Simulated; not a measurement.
# Ionisation potential and electron affinity of PbO (honeycomb monolayer), part 2 of 2

Wanted: ionisation potential and electron affinity of PbO (honeycomb monolayer) from density functionals and G0W0.

Density functionals and G0W0, plane waves, PAW, Coulomb interaction cut off across the vacuum. Known limits of the many-body steps: not at the basis limit; coarse mesh for a sheet; no spin-orbit coupling.

So far. Step 5 (PBE0, 6×6×1 mesh): The gap stands +1.58 eV against PBE, and the valence top moves to (0.333, 0.333, 0.000). Step 6 (G0W0@PBE, 71 bands, 6×6×1 mesh): The gap on the mesh goes from 1.77 eV to 3.23 eV, a correction of +1.46 eV, though a band edge has moved to another state.

## 7. G0W0@PBE, 185 bands, 6×6×1 mesh

Level of this step: G0W0 on PBE, plane waves, PAW.

Another rung: the empty bands reach about as high as the screening cutoff, so the two stay in balance.

input.yaml reads:

```yaml
crystal:
  lattice:
    - [3.616875005, 0.0, 0.0]
    - [-1.8084375025, 3.1323056367, 0.0]
    - [0.0, 0.0, 25.0]
  atoms:
    - { symbol: Pb, position: [0.3333333333, 0.6666666667, 0.4816239087] }
    - { symbol: O, position: [0.6666666667, 0.3333333333, 0.5183760913] }
  periodic: [true, true, false]
kpoints:
  mp_grid: { grid: [6, 6, 1] }
hamiltonian:
  xc: pbe
scf:
  occupations: { method: fixed }
gw:
  n_empty_bands: 175
  ecut_chi: 42.0
  qp_bands: [v2, c2]
  qp_kpoints: band_edges
  screening: { model: contour_deformation }
```

Command:

```
$ dft run input.yaml --threads 4 --pin off --max-ram 13824MiB --backend cpu --events-out ev --progress --plain --runs-dir out
```

Numbers of over 12 decimals in the logs are rounded to 6 here.

The log of the run:

```text
[...]
Crystal: 2 atoms, lattice volume = 283.229 Å³
Basis set: ecut = 420 eV, 5507 PW (Γ)
Bands: 14, of which v1, the nominal top of the filled ones, is band 10 counted from 1 (9 counted from 0)
Symmetry: 6 space group operations
[...]
k-points: 7 of 36 (time reversal used)
[...]
1    12     -0.9472    -1.2035    -0.9289    -2.3297  0.8971    -0.7491    -0.7499  root
[...]
6     9     -7.3229   -23.8152     5.0162   -18.2454  0.6292    -7.8748    -7.8766  root
     6    10     -5.9054   -20.2901     2.4319   -17.3313  0.7346    -6.4410    -6.4323  root
     6    11     -2.0634    -9.8541    -2.5609   -13.4291  0.7540    -1.0061    -1.0493  root
     6    12     -1.1762    -8.3535    -2.7860   -12.1089  0.7372    -0.2016    -0.2068  root
[key lines of the parts left out:]
SCF converged after 7 iterations
Free energy (F): -12472.898046 eV
Fermi energy:    -5.787130 eV
```

Elapsed: 39 s, on 4 threads of Arm Neoverse V1, shared host; peak memory 1.4 GiB; 2.4 min of CPU time.

Numbers from this step:

- bands summed: 185
- plane waves in the screening matrix: 153
- G0W0 gap on the mesh: 3.001 eV
- k of the valence top: 0.1667, 0.1667, 0
- k of the conduction bottom: 0, 0, 0
- starting gap on the mesh: 1.766 eV
- least direct G0W0 gap on the computed points: 3.537 eV

Against the run with 6×6×1 mesh, 61 empty bands, screening to 21 eV, the gap moves by −0.23 eV.

## 8. G0W0@PBE, 386 bands, 6×6×1 mesh

input.yaml, as its differences from that of step 7:

```diff
@@ -15,5 +15,6 @@
   occupations: { method: fixed }
+  convergence: { dr2_threshold: 1.0e-10 }
 gw:
-  n_empty_bands: 175
-  ecut_chi: 42.0
+  n_empty_bands: 376
+  ecut_chi: 70.0
   qp_bands: [v2, c2]
```

The log of the run:

```text
[...]
Crystal: 2 atoms, lattice volume = 283.229 Å³
Basis set: ecut = 420 eV, 5507 PW (Γ)
Bands: 14, of which v1, the nominal top of the filled ones, is band 10 counted from 1 (9 counted from 0)
Symmetry: 6 space group operations
[...]
k-points: 7 of 36 (time reversal used)
[...]
1    12     -0.9447    -1.2074    -0.9576    -2.3344  0.8973    -0.7748    -0.7754  root
[...]
6     9     -7.3227   -23.8151     4.9797   -18.2453  0.6231    -7.9126    -7.9127  root
     6    10     -5.9052   -20.2901     2.2738   -17.3313  0.7301    -6.6054    -6.5903  root
     6    11     -2.0633    -9.8540    -2.6680   -13.4292  0.7513    -1.1267    -1.1562  root
     6    12     -1.1761    -8.3534    -2.8972   -12.1090  0.7357    -0.3145    -0.3177  root
[key lines of the parts left out:]
SCF converged after 9 iterations
Free energy (F): -12472.898046 eV
Fermi energy:    -5.786948 eV
```

Wall time 2.6 min (4 threads); peak memory 3.1 GiB.

This step gave:

```
bands summed                                 : 386
plane waves in the screening matrix          : 413
G0W0 gap on the mesh                         : 2.975 eV
k of the valence top                         : 0.1667, 0.1667, 0
k of the conduction bottom                   : 0, 0, 0
starting gap on the mesh                     : 1.766 eV
least direct G0W0 gap on the computed points : 3.473 eV
```

Against the run with 6×6×1 mesh, 175 empty bands, screening to 42 eV, the gap moves by −0.03 eV.

## 9. G0W0@PBE, 701 bands, 6×6×1 mesh

input.yaml, as its differences from that of step 8:

```diff
@@ -15,6 +15,5 @@
   occupations: { method: fixed }
-  convergence: { dr2_threshold: 1.0e-10 }
 gw:
-  n_empty_bands: 376
-  ecut_chi: 70.0
+  n_empty_bands: 691
+  ecut_chi: 105.0
   qp_bands: [v2, c2]
```

The log of the run:

```text
[...]
Crystal: 2 atoms, lattice volume = 283.229 Å³
Basis set: ecut = 420 eV, 5507 PW (Γ)
Bands: 14, of which v1, the nominal top of the filled ones, is band 10 counted from 1 (9 counted from 0)
Symmetry: 6 space group operations
[...]
k-points: 7 of 36 (time reversal used)
[...]
1    12     -0.9472    -1.2035    -0.9726    -2.3297  0.8980    -0.7931    -0.7937  root
[...]
6     9     -7.3229   -23.8152     4.8951   -18.2454  0.6174    -8.0036    -7.9977  root
     6    10     -5.9054   -20.2901     2.1220   -17.3313  0.7278    -6.7657    -6.7422  root
     6    11     -2.0634    -9.8541    -2.7689   -13.4291  0.7503    -1.2366    -1.2572  root
     6    12     -1.1762    -8.3535    -2.9839   -12.1089  0.7358    -0.4035    -0.4046  root
[key lines of the parts left out:]
SCF converged after 7 iterations
Free energy (F): -12472.898046 eV
Fermi energy:    -5.787130 eV
```

Elapsed: 9.7 min, on 4 threads; peak memory 6.5 GiB; 38 min of CPU time.

Numbers from this step:

```
bands summed                                 : 701
plane waves in the screening matrix          : 623
G0W0 gap on the mesh                         : 3.045 eV
k of the valence top                         : 0.1667, 0.1667, 0
k of the conduction bottom                   : 0, 0, 0
starting gap on the mesh                     : 1.766 eV
least direct G0W0 gap on the computed points : 3.519 eV
```

Against the run with 6×6×1 mesh, 376 empty bands, screening to 70 eV, the gap moves by +0.07 eV.

## 10. Edges on one scale

Energies in eV below the vacuum level of the top face. Times are wall times on 4 threads of Arm Neoverse V1, shared host, good to a factor of about two.

```
              level   mesh  ionisation potential  electron affinity  difference     time
                PBE  6×6×1                  7.11               5.35        1.76    2.6 s
             r2SCAN  9×9×1                  7.43               5.28        2.15    6.4 s
              HSE06  6×6×1                  7.92               5.27        2.65     61 s
               PBE0  6×6×1                  8.29               4.95        3.34     58 s
 G0W0@PBE, 71 bands  6×6×1                  7.74               4.51        3.23     12 s
G0W0@PBE, 185 bands  6×6×1                  7.62               4.62        3.00     39 s
G0W0@PBE, 386 bands  6×6×1                  7.69               4.71        2.98  2.6 min
G0W0@PBE, 701 bands  6×6×1                  7.82               4.77        3.05  9.7 min
```

## 11. What came out

- PBE: IP 7.11 eV, EA 5.35 eV
- r2SCAN: IP 7.43 eV, EA 5.28 eV
- HSE06: IP 7.92 eV, EA 5.27 eV
- PBE0: IP 8.29 eV, EA 4.95 eV
- G0W0@PBE, 701 bands (short of the band limit): IP 7.82 eV, EA 4.77 eV
- estimated G0W0 limit: IP 7.98 eV, EA 4.84 eV
- known limits: not at the basis limit; coarse mesh for a sheet; no spin-orbit coupling

**Reading.** From 71 to 701 bands the ionisation potential grows by +0.08 eV while the gap changes by −0.19 eV. A line in one over the bands estimates limits of 7.98 eV and 4.84 eV; the pair below gives 7.75 eV for the first, so the estimate is still climbing and is likely low. Against PBE, G0W0 at that limit moves the valence edge by −0.87 eV and the conduction edge by +0.50 eV. The sheet has a dipole: the vacuum levels of its two faces differ (by 2.65 eV in one of the runs), so the bottom face's values shift. Absolute G0W0 levels, the valence edge above all, usually converge more slowly with bands than the gap, and all values hold for this one mesh. The mesh in the plane is coarse for a sheet; gap and any exciton binding can still move on denser ones. The many-body steps are scalar-relativistic: spin-orbit coupling is not in them.

[Paths, hosts, dates, memory and timing lines, banners, echoed tables and standing remarks are left out of the program output.]

[Logs are printed without paths, hosts, clocks, repeated set-up lines and the standing remarks that a program may print on its own settings, such as how far it seeks lower states.]

[Runs of the session that timed out or met a known fault of the program may be left out.]

[Cells called generated may have been cut or substituted from an entry of the Crystallography Open Database or the Materials Project.]

[Hosts, paths, dates, database ids (printed as entryN), source tags and the programs' standing remarks are cut or masked in the printed files.]
